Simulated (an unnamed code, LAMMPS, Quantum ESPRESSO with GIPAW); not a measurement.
# B12K6O21: from melt to NMR spectrum

Aim: build a small model, relax it by DFT, and compute the NMR parameters of every atom, sorted by its surroundings. The system is a borate glass of 39 atoms, B12K6O21.

## (1) Making the glass

A disordered network takes many picoseconds of dynamics to form, which is cheap only with a classical potential.

6 B2O3 and 3 K2O are placed at random in a cube, melted at 2200 K and cooled at 50 K/ps under a pair potential with partial charges, then annealed from 600 K and put through a short minimisation. The parameters are a working set for making starting structures, not a validated force field for this composition.

File glass.data:

```
glass

39 atoms
3 atom types

0 8.1583 xlo xhi
0 8.1583 ylo yhi
0 8.1583 zlo zhi

Masses

1 10.810 # B
2 39.098 # K
3 15.999 # O

Atoms # charge

1 1 1.4175 6.1755 7.4534 4.6426
2 1 1.4175 4.2089 1.6144 2.2249
3 1 1.4175 0.2667 7.8011 0.2411
4 1 1.4175 5.7279 0.9298 0.0904
5 1 1.4175 2.3013 3.1112 0.4075
6 1 1.4175 5.9868 6.4654 6.6593
7 1 1.4175 5.1066 6.8629 1.6073
8 1 1.4175 7.4922 4.5617 6.6741
9 1 1.4175 4.4795 7.0501 3.4788
10 1 1.4175 2.5362 6.1709 0.2755
11 1 1.4175 3.4199 0.1914 4.7502
12 1 1.4175 1.3285 1.6305 0.0914
13 2 0.4725 2.3829 6.2749 4.7336
14 2 0.4725 0.7475 5.4909 2.7723
15 2 0.4725 2.0355 1.4573 5.1786
16 2 0.4725 4.4345 3.0307 0.3820
17 2 0.4725 6.9538 3.6041 4.9797
18 2 0.4725 7.6029 5.8224 0.4056
19 3 -0.9450 2.6590 2.8554 6.2602
20 3 -0.9450 2.2464 2.2299 2.5715
21 3 -0.9450 0.6599 4.1292 0.1546
22 3 -0.9450 0.4913 3.0612 2.0003
23 3 -0.9450 2.5224 7.7187 7.0992
24 3 -0.9450 1.3688 3.6995 3.5389
[... 12 lines left out ...]
37 3 -0.9450 2.1944 7.6602 3.4347
38 3 -0.9450 7.4817 1.3301 8.0005
39 3 -0.9450 0.5576 6.7255 4.6890
```

File in.glass:

```
units metal
atom_style charge
boundary p p p
read_data glass.data
pair_style hybrid/overlay coul/dsf 0.25 8.0 buck 7.0 pedone 4.0
pair_coeff * * coul/dsf
pair_coeff 1 1 buck 484.4 0.35 0.0 # B-B
pair_coeff 1 1 pedone 0.0 1.0 1.0 20.0 # short-range wall
pair_coeff 1 2 pedone 0.0 1.0 1.0 20.0 # short-range wall
pair_coeff 1 3 buck 206941.81 0.124 35.0018 # B-O
pair_coeff 1 3 pedone 0.0 1.0 1.0 0.3 # short-range wall
pair_coeff 2 2 pedone 0.0 1.0 1.0 20.0 # short-range wall
pair_coeff 2 3 buck 2284.77 0.29 0.0 # K-O
pair_coeff 2 3 pedone 0.0 1.0 1.0 0.3 # short-range wall
pair_coeff 3 3 buck 9022.79 0.265 85.0921 # O-O
pair_coeff 3 3 pedone 0.0 1.0 1.0 30.0 # short-range wall
neigh_modify every 1 delay 0 check yes one 4000
minimize 1e-6 1e-6 300 3000
reset_timestep 0
timestep 0.001
velocity all create 2200 6357 mom yes rot yes
thermo_style custom step temp pe press vol density
thermo 5000
fix 1 all nvt temp 2200 2200 0.1
run 20000
unfix 1
timestep 0.002
thermo 1583
dump 1 all custom 3800 quench.dump id type xs ys zs
dump_modify 1 sort id
fix 2 all nvt temp 2200 300 0.1
run 19000
unfix 2
undump 1
thermo 2500
fix 3 all nvt temp 600 300 0.1
run 15000
unfix 3

minimize 1e-10 1e-8 2000 20000
write_dump all custom final.dump id type xs ys zs modify sort id
```

The run is started by

```sh
> lmp -in in.glass -log none -nocite
```

Numbers of over 12 decimals in the logs are rounded to 6 here.

Output:

```text
LAMMPS
  orthogonal box = (0 0 0) to (8.1583 8.1583 8.1583)
  39 atoms
   Step          Temp          E_pair         E_mol          TotEng         Press
         0   0             -60.517927      0             -60.517927      524198.94
       159   0             -368.79647      0             -368.79647      33630.544
159 steps with 39 atoms
Minimization stats:
  Stopping criterion = energy tolerance
  Energy initial, next-to-last, final =
     -60.517927  -368.796277663288  -368.796465811687
   Step          Temp          PotEng         Press          Volume        Density
         0   2200          -368.79647      54887.007      542.99898      2.1415396
      5000   2453.6658     -361.34903      18909.895      542.99898      2.1415396
     10000   1780.2507     -361.07477      6629.0543      542.99898      2.1415396
     15000   1853.3948     -360.13098      82760.341      542.99898      2.1415396
     20000   1737.7559     -358.22096      134754.43      542.99898      2.1415396
20000 steps with 39 atoms
   Step          Temp          PotEng         Press          Volume        Density
     20000   1737.7559     -358.22096      134754.43      542.99898      2.1415396
     20579   2094.4606     -359.20182      73070.515      542.99898      2.1415396
     22162   2008.2759     -361.829        39806.05       542.99898      2.1415396
     23745   1461.6195     -361.12311      11115.92       542.99898      2.1415396
     25328   1804.936      -363.88619      51662.89       542.99898      2.1415396
     26911   1438.3967     -363.31542      39913.227      542.99898      2.1415396
     28494   1461.8356     -367.07107     -16388.828      542.99898      2.1415396
     30077   1333.5222     -366.82062      2384.4468      542.99898      2.1415396
     31660   903.13826     -368.16863      25620.93       542.99898      2.1415396
     33243   889.89975     -367.20011      84740.192      542.99898      2.1415396
     34826   710.63957     -368.74072      25079.271      542.99898      2.1415396
     36409   567.31348     -370.4863       24253.135      542.99898      2.1415396
     37992   393.57181     -371.17164     -2895.2197      542.99898      2.1415396
     39000   297.14494     -372.01681     -12342.389      542.99898      2.1415396
19000 steps with 39 atoms
   Step          Temp          PotEng         Press          Volume        Density
     39000   297.14494     -372.01681     -12342.389      542.99898      2.1415396
     40000   488.79517     -370.65252     -11757.666      542.99898      2.1415396
     42500   456.6696      -370.56189     -11159.253      542.99898      2.1415396
     45000   631.19717     -370.93515      11270.789      542.99898      2.1415396
     47500   434.45861     -371.03874      12732.028      542.99898      2.1415396
     50000   351.57061     -371.6272       982.09474      542.99898      2.1415396
     52500   359.97632     -371.99345     -2678.4409      542.99898      2.1415396
     54000   298.17955     -371.53281     -1409.6154      542.99898      2.1415396
15000 steps with 39 atoms
   Step          Temp          PotEng         Press          Volume        Density
     54000   298.17955     -371.53281     -1409.6154      542.99898      2.1415396
     54054   298.17955     -373.39782      3001.2579      542.99898      2.1415396
54 steps with 39 atoms
Minimization stats:
  Stopping criterion = linesearch alpha is zero
  Energy initial, next-to-last, final =
     -371.532814850993   -373.39781956559   -373.39781956559
```

## (2) Relaxation by DFT

Shieldings move by ppm for hundredths of an ångström, so the atoms must first be relaxed by DFT. Cell and atoms are free.

This step: DFT, PBE, plane waves, PAW, scalar-relativistic, relaxation; PAW set soft_1 (unnamed code).

File input.yaml:

```yaml
crystal:
  lattice:
    - [8.1583, 0.0, 0.0]
    - [0.0, 8.1583, 0.0]
    - [0.0, 0.0, 8.1583]
  atoms:
    - { symbol: B, position: [0.559999, 0.75373, 0.613908] }
    - { symbol: B, position: [0.600065, 0.458709, 0.147357] }
    - { symbol: B, position: [0.789397, 0.28108, 0.911915] }
    - { symbol: B, position: [0.738273, 0.739624, 0.290824] }
    - { symbol: B, position: [0.296459, 0.359585, 0.693368] }
    - { symbol: B, position: [0.596521, 0.008892, 0.817815] }
    - { symbol: B, position: [0.373183, 0.600727, 0.919586] }
    - { symbol: B, position: [0.694715, 0.442526, 0.635039] }
    - { symbol: B, position: [0.31443, 0.927789, 0.998697] }
    - { symbol: B, position: [0.497653, 0.282191, 0.428356] }
    - { symbol: B, position: [0.480413, 0.966441, 0.289882] }
    - { symbol: B, position: [0.104793, 0.165295, 0.89066] }
    - { symbol: K, position: [0.214361, 0.62548, 0.299307] }
    - { symbol: K, position: [0.042902, 0.685723, 0.652897] }
    - { symbol: K, position: [0.152942, 0.302357, 0.23961] }
    - { symbol: K, position: [0.899223, 0.742043, 0.955305] }
    - { symbol: K, position: [0.138302, 0.99012, 0.505995] }
    - { symbol: K, position: [0.858712, 0.1384, 0.307517] }
    - { symbol: O, position: [0.503992, 0.37496, 0.275248] }
    - { symbol: O, position: [0.48676, 0.540973, 0.031463] }
    - { symbol: O, position: [0.783224, 0.40363, 0.776055] }
    - { symbol: O, position: [0.617454, 0.862191, 0.286995] }
    - { symbol: O, position: [0.481845, 0.106647, 0.388536] }
    - { symbol: O, position: [0.963385, 0.241674, 0.948608] }
    - { symbol: O, position: [0.646043, 0.604971, 0.607647] }
    - { symbol: O, position: [0.703842, 0.586012, 0.224894] }
    - { symbol: O, position: [0.711474, 0.129113, 0.852276] }
    - { symbol: O, position: [0.704571, 0.344011, 0.055559] }
    - { symbol: O, position: [0.357077, 0.33435, 0.535885] }
    - { symbol: O, position: [0.299236, 0.752688, 0.948127] }
    - { symbol: O, position: [0.192642, 0.243017, 0.765237] }
    - { symbol: O, position: [0.450904, 0.000759, 0.906323] }
    - { symbol: O, position: [0.163405, 0.020319, 0.95989] }
    - { symbol: O, position: [0.330996, 0.499902, 0.786595] }
    - { symbol: O, position: [0.646285, 0.319473, 0.526537] }
    - { symbol: O, position: [0.628001, 0.881637, 0.706908] }
    - { symbol: O, position: [0.354317, 0.940448, 0.175767] }
    - { symbol: O, position: [0.893419, 0.77665, 0.34848] }
    - { symbol: O, position: [0.406927, 0.772296, 0.54463] }
  symmetry: { detect: false }
kpoints:
  mp_grid: { grid: [2, 2, 2] }
scf:
  occupations: { method: fermi_dirac, width: 0.05 }
hamiltonian:
  xc: pbe
  pseudopotentials: { kind: paw, paw: { folder: soft_1 } }
output:
  forces: true
  stress: true
relax:
  f_tol: 0.04
  max_steps: 100
  escape_saddle: false
  cell: { stress_tol: 0.4, fix: [] }
```

The run is started by

```sh
> dft run input.yaml --threads 4 --pin off --max-ram 14336MiB --backend cpu --events-out ev --progress --plain --runs-dir out
```

Output:

```text
Engine: dft, aarch64-unknown-linux-gnu
Pseudopotentials: kind: paw
Pseudopotential: B, paw, valence charge 3, recommended cutoff 420 eV (normal), soft_1/B.paw
Pseudopotential: K, paw, valence charge 9, recommended cutoff 420 eV (normal), soft_1/K.paw
Pseudopotential: O, paw, valence charge 6, recommended cutoff 420 eV (normal), soft_1/O.paw
Functional definition: PBE
  parameter kappa = 0.804
  parameter beta = 0.066725
  exchange = pbe_x(kappa = kappa, mu = beta*pi^2/3)
  correlation = pbe_c(beta = beta)
Crystal: 39 atoms, lattice volume = 542.999 Å³
Basis set: ecut = 420 eV, 10635 PW (Γ), exchange–correlation on 120×120×120 points (8 copies of the dense FFT grid, shifted against one another)
Bands: 147, of which v1, the nominal top of the filled ones, is band 108 counted from 1 (107 counted from 0)
Symmetry: 1 space group operations
k-points: 8
Non-local potential: B, projectors of the file, l = 0: 2, l = 1: 2, l = 2: 1
Non-local potential: K, projectors of the file, l = 0: 3, l = 1: 2, l = 2: 2
Non-local potential: O, projectors of the file, l = 0: 2, l = 1: 2, l = 2: 1
PAW form: soft (Blöchl's): semilocal exchange-correlation on the pseudo side does not see the compensation charge
PAW one-centre angular grid: B, 110 points (default); XC on 64 Gauss nodes
PAW one-centre angular grid: K, 110 points (default); XC on 64 Gauss nodes
PAW one-centre angular grid: O, 110 points (default); XC on 64 Gauss nodes
Initial density: superposition of atomic densities (chi_scale 0.1, normalization cell, long waves 19 % of neutral atoms (reshape's long-wave potential 1.19 eV rms, cloud 2.69 Å wide))
Initial wavefunctions: pseudopotential atomic-orbital guess
Functional: x = pbe(κ = 0.804, μ = 0.219515), c = pbe(β = 0.066725)
SCF iter   1: F=—  HF=-23060.630562 eV  |F-HF|=—  |Δ(HF+E_count)|=         —  Δρ=9.29e-2  dr2=1.51e2  ethr=3.10e-3  ⟨swp⟩=10.5  Hψ=6415  notcnv=0  defer=145
preconditioner: auto → LDOS  [metal: Δε(μ)=0.019 eV  Ē_g=13.138 eV  σ=0.050 eV  W_gap=0.09  n_scr=122 (ndim 8)  ℏωp=22.8 eV  f_vac=0.035  D(μ)=27.52/eV (n_scr^D=250)  β→1.0]
SCF iter   2: F=—  HF=-23045.337373 eV  |F-HF|=—  |Δ(HF+E_count)|=    1.53e1  Δρ=6.29e-2  dr2=1.52e1  ethr=3.10e-3  ⟨swp⟩=4.2  Hψ=2536  notcnv=0  defer=198
preconditioner: auto → Resta (q_TF=auto, 2.340 Å⁻¹)  ε∞=3.5  [insulator: Δε(μ)=0.751 eV  Ē_g=14.374 eV  σ=0.050 eV  W_gap=1.00  n_scr=122 (ndim 8)  ℏωp=22.8 eV  f_vac=0.121  D(μ)=0.02/eV (n_scr^D=0)  ε∞_Penn≈3.5  vacuum switching on, ρ_ref=1.5e-2 e/Å³  β→0.5]
SCF iter   3: F=—  HF=-23042.401694 eV  |F-HF|=—  |Δ(HF+E_count)|=    2.94e0  Δρ=2.70e-2  dr2=3.11e0  ethr=3.10e-3  ⟨swp⟩=3.4  Hψ=2673  notcnv=0  defer=246
SCF iter   4: F=—  HF=-23042.067069 eV  |F-HF|=—  |Δ(HF+E_count)|=   3.35e-1  Δρ=1.13e-2  dr2=5.76e-1  ethr=1.44e-3  ⟨swp⟩=3.0  Hψ=1952  notcnv=0  defer=267
SCF iter   5: F=—  HF=-23042.045986 eV  |F-HF|=—  |Δ(HF+E_count)|=   2.11e-2  Δρ=3.12e-3  dr2=7.33e-2  ethr=2.66e-4  ⟨swp⟩=3.8  Hψ=1943  notcnv=0  defer=262
SCF iter   6: F=—  HF=-23042.049419 eV  |F-HF|=—  |Δ(HF+E_count)|=   3.43e-3  Δρ=1.78e-3  dr2=1.55e-2  ethr=3.39e-5  ⟨swp⟩=3.0  Hψ=1915  notcnv=0  defer=259
SCF iter   7: F=—  HF=-23042.048062 eV  |F-HF|=—  |Δ(HF+E_count)|=   1.36e-3  Δρ=6.17e-4  dr2=2.10e-3  ethr=7.18e-6  ⟨swp⟩=2.0  Hψ=1679  notcnv=0  defer=259
SCF iter   8: F=—  HF=-23042.048278 eV  |F-HF|=—  |Δ(HF+E_count)|=   2.16e-4  Δρ=3.11e-4  dr2=5.48e-4  ethr=9.74e-7  ⟨swp⟩=2.4  Hψ=1612  notcnv=0  defer=259
SCF iter   9: F=—  HF=-23042.048235 eV  |F-HF|=—  |Δ(HF+E_count)|=   4.29e-5  Δρ=9.72e-5  dr2=6.56e-5  ethr=2.54e-7  ⟨swp⟩=2.1  Hψ=1582  notcnv=0  defer=259
SCF iter  10: F=—  HF=-23042.047952 eV  |F-HF|=—  |Δ(HF+E_count)|=   2.82e-4  Δρ=5.61e-5  dr2=1.40e-5  ethr=3.04e-8  ⟨swp⟩=2.5  Hψ=1851  notcnv=0  defer=259
[...]
E_hartree    = 5172.823858
  E_xc         = -2704.941308
  E_vxc        = -3367.293995  (∫ρ·V_xc dr)
  E_paw        = -9064.788749  (= ΣΔE_a)
  E_vpaw       = -1139.472438  (= ΣTr[D̂ρ^β])
  E_aug_tail   = 0.016702  (compensation charges beyond the density's cutoff)
  E_ewald      = -9435.928252
  E_smearing   = -0.000000  (= −TS)
  E_closure    = 0.000000  (closes the sum)
  Σ components = -23048.693576   (vs F -23048.693576, Δ=0.00e0)
--- Forces (eV/Å), atoms counted from 1 ---
  atom   1  B      0.02375344     0.00901083     0.02218097
  atom   2  B     -0.00511366     0.01140578    -0.00455438
  atom   3  B      0.00818990    -0.00154670     0.00904640
  atom   4  B      0.01406742     0.03465942    -0.01289031
  atom   5  B     -0.01185979    -0.00467813    -0.00556539
  atom   6  B      0.00295861    -0.01324349    -0.01278875
  atom   7  B      0.00357504    -0.00347357     0.00341729
  atom   8  B     -0.00049472    -0.01583312    -0.01153273
  atom   9  B     -0.00636082    -0.00533370     0.01504081
  atom  10  B      0.00284691    -0.00464735     0.01039874
  atom  11  B     -0.01181345    -0.01388116    -0.00016678
  atom  12  B     -0.00251418     0.00052304    -0.00565344
  atom  13  K     -0.00772721     0.00877360    -0.00182938
  atom  14  K      0.00487569     0.00302378     0.00080458
[...]
atom  35  O     -0.01309830     0.00659050     0.00407728
  atom  36  O     -0.01924713     0.00134734    -0.00518924
  atom  37  O     -0.00023370     0.00890286    -0.01015044
  atom  38  O     -0.01076381    -0.01265180     0.00162903
  atom  39  O      0.01601677    -0.00423485     0.00093084
  max |Σ_I F_I| component: 5.51e-5 eV/Å
--- Stress (GPa, compression-positive) ---
       -0.306003      -0.011832      -0.033485
       -0.011830      -0.234463      -0.047206
       -0.033482      -0.047205      -0.218042
  P = ⅓ Tr σ = -0.2528 GPa (-2.528 kbar)
--- Relaxed structure (25 steps of the walk, 21 accepted, 1 SCFs on fresh bases) ---
  F+E_penalty+E_count = -23048.69357649 eV   max|allowed force component| = 3.466e-2 eV/Å   (the final SCF, on the basis selected at the relaxed cell)
  cell:  # Å, volume = 475.7266 Å³
    - [7.546672, -0.087316, -0.205789]
    - [-0.087316, 7.915833, -0.160839]
    - [-0.205789, -0.160839, 7.973518]
  atoms:
    - { symbol: B, position: [0.544267, 0.741469, 0.617939] }
    - { symbol: B, position: [0.617383, 0.478869, 0.180683] }
    - { symbol: B, position: [0.778207, 0.284416, 0.948284] }
    - { symbol: B, position: [0.779843, 0.766000, 0.302374] }
    - { symbol: B, position: [0.267408, 0.332462, 0.693623] }
    - { symbol: B, position: [0.585180, 0.013322, 0.805603] }
    - { symbol: B, position: [0.375550, 0.590287, 0.925453] }
    - { symbol: B, position: [0.681811, 0.442149, 0.678433] }
    - { symbol: B, position: [0.295496, 0.912960, 0.960058] }
    - { symbol: B, position: [0.489234, 0.305251, 0.438668] }
    - { symbol: B, position: [0.495455, 0.979963, 0.251397] }
    - { symbol: B, position: [0.065381, 0.151588, 0.888583] }
    - { symbol: K, position: [0.225430, 0.640449, 0.267674] }
    - { symbol: K, position: [0.040095, 0.636132, 0.631157] }
    - { symbol: K, position: [0.333615, 0.258905, 0.085686] }
    - { symbol: K, position: [0.825053, 0.761788, 0.953964] }
    - { symbol: K, position: [0.213331, 0.992846, 0.519296] }
    - { symbol: K, position: [0.852254, 0.162288, 0.341287] }
    - { symbol: O, position: [0.496854, 0.428860, 0.313543] }
    - { symbol: O, position: [0.494389, 0.579363, 0.056388] }
    - { symbol: O, position: [0.777368, 0.421616, 0.827322] }
    - { symbol: O, position: [0.644340, 0.881330, 0.249704] }
    - { symbol: O, position: [0.487127, 0.121827, 0.356562] }
    - { symbol: O, position: [0.972154, 0.248389, 0.998355] }
    - { symbol: O, position: [0.668442, 0.610625, 0.639145] }
    - { symbol: O, position: [0.761048, 0.596489, 0.246315] }
    - { symbol: O, position: [0.717424, 0.120961, 0.865792] }
    - { symbol: O, position: [0.684975, 0.328852, 0.097279] }
    - { symbol: O, position: [0.310725, 0.316788, 0.528789] }
    - { symbol: O, position: [0.269270, 0.730126, 0.906780] }
    - { symbol: O, position: [0.131240, 0.224135, 0.742642] }
    - { symbol: O, position: [0.417505, 0.011318, 0.865976] }
    - { symbol: O, position: [0.114803, -0.00990609, 0.927883] }
    - { symbol: O, position: [0.339655, 0.451484, 0.810395] }
    - { symbol: O, position: [0.631758, 0.309365, 0.569690] }
    - { symbol: O, position: [0.632130, 0.892374, 0.687720] }
    - { symbol: O, position: [0.345368, 0.936472, 0.145479] }
    - { symbol: O, position: [0.933600, 0.825893, 0.374828] }
    - { symbol: O, position: [0.382973, 0.728930, 0.548947] }
[key lines of the parts left out:]
SCF converged after 5 iterations
Free energy (F): -23048.693576 eV
Fermi energy:    6.205461 eV
```

Wall time 5.6 min (4 threads of Arm Neoverse V1, shared host); peak memory 2 GiB; 22 min of CPU time.

Relaxation path (22 of 26):

```tsv
step	energy less that of the first step (eV)	largest force component (eV/Å)	pressure (GPa)	volume (Å³)
1	0.0000	3.3672	-5.30	543.00
2	-3.2580	1.9562	-2.69	522.87
3	-5.0433	0.7902	0.39	502.21
5	-5.8108	1.2293	-0.20	497.74
6	-6.0629	0.4338	-0.30	492.87
7	-6.1973	0.4477	-0.01	484.65
8	-6.2975	0.2479	-0.06	487.10
9	-6.3494	0.2412	-0.12	485.82
11	-6.4973	0.2398	-0.14	482.93
12	-6.5765	0.1883	-0.01	481.61
13	-6.6289	0.1402	0.05	480.62
14	-6.6115	0.3911	0.16	480.11
15	-6.6450	0.1322	-0.01	480.33
16	-6.6596	0.1051	0.06	477.58
18	-6.6693	0.3540	-0.06	477.27
19	-6.6895	0.1602	0.00	476.62
20	-6.6828	0.1824	0.09	474.35
21	-6.6895	0.3194	0.11	476.26
22	-6.6946	0.0498	0.01	476.57
24	-6.6963	0.0885	-0.01	476.46
25	-6.6995	0.0346	0.01	475.73
26*	-6.6456	0.0347	-0.25	475.73
```

Relaxation steps marked * repeat the geometry before them on a plane-wave basis chosen anew for their cell, so energy and pressure can jump there. Other such steps can lie between the rows shown. Relaxation steps 14, 20, 21, 23 were tried and not accepted.

```tsv
cell as run	before	after	change
a (Å)	8.158	7.550	-7.5 %
b (Å)	8.158	7.918	-2.9 %
c (Å)	8.158	7.978	-2.2 %
α (°)	90.00	92.30	+2.6 %
β (°)	90.00	93.03	+3.4 %
γ (°)	90.00	91.26	+1.4 %
volume (Å³/atom)	13.92	12.20	-12.4 %
```

The atoms that moved most (Å, as changes of fractional coordinates times the final cell):

```tsv
atom	dx	dy	dz	length
K15	1.399	-0.335	-1.258	1.911
K16	-0.561	0.163	0.001	0.584
K17	0.563	0.013	0.090	0.571
O19	-0.066	0.421	0.298	0.520
O38	0.294	0.382	0.194	0.519
O31	-0.457	-0.140	-0.164	0.506
O33	-0.358	-0.230	-0.240	0.488
O26	0.426	0.074	0.157	0.461
```

The relaxed structure:

```xyz
39
Lattice="7.5467 -0.0873 -0.2058 -0.0873 7.9158 -0.1608 -0.2058 -0.1608 7.9735" Properties=species:S:1:pos:R:3 pbc="T T T"
B     3.9155    5.7224    4.6959
B     4.5802    3.7077    1.2366
B     5.6529    2.0309    7.3553
B     5.7561    5.9468    2.1273
B     1.8463    2.4968    5.4221
B     4.2492   -0.0752    6.3009
B     2.5922    4.4910    7.2069
B     4.9672    3.3313    5.1981
B     1.9527    7.0466    7.4474
B     3.5752    2.3030    3.3480
B     3.6017    7.6735    1.7449
B     0.2973    1.0513    7.0473
K     1.5902    5.0070    1.9849
K     0.1172    4.9305    4.9220
K     2.4774    2.0065    0.5729
K     5.9636    5.8047    7.3141
K     1.4164    7.7571    3.9370
K     6.3473    1.1553    2.5198
O     3.6476    3.3010    2.3288
O     3.6688    4.5339    0.2547
O     5.6595    3.1365    6.3689
O     4.7343    6.8800    1.7167
O     3.5922    0.8645    2.7232
O     7.1094    1.7207    7.7204
O     4.8597    4.6724    4.8605
O     5.6406    4.6156    1.7114
O     5.2254    0.7556    6.7363
O     5.1205    2.5277    0.5818
O     2.2085    2.3955    4.1014
O     1.7817    5.6102    7.0574
O     0.8180    1.6433    5.8584
O     2.9716   -0.0861    6.8171
O     0.6763   -0.2377    7.3765
O     2.3571    3.4139    6.3192
O     4.6234    2.3021    4.3627
O     4.5510    6.8981    5.2099
O     2.4947    7.3594    0.9383
O     6.8963    6.3958    2.6637
O     2.7136    5.6484    4.1810
```

(Part 1 of 3 ends here.)

[Banner, clock, file and message-heading lines were taken out of the pw.x and gipaw.x logs.]

[Logs are printed without paths, hosts, clocks, repeated set-up lines and the standing remarks that a program may print on its own settings, such as how far it seeks lower states.]

[Hosts, paths, dates, database ids (printed as entryN), source tags and the programs' standing remarks are cut or masked in the printed files.]

[Where a shifted k mesh is named, it is that of the shielding runs; field gradients and relaxations by the unnamed code can have run on the unshifted mesh.]

[This study's Quantum ESPRESSO runs used a patched development version (8.0dev).]
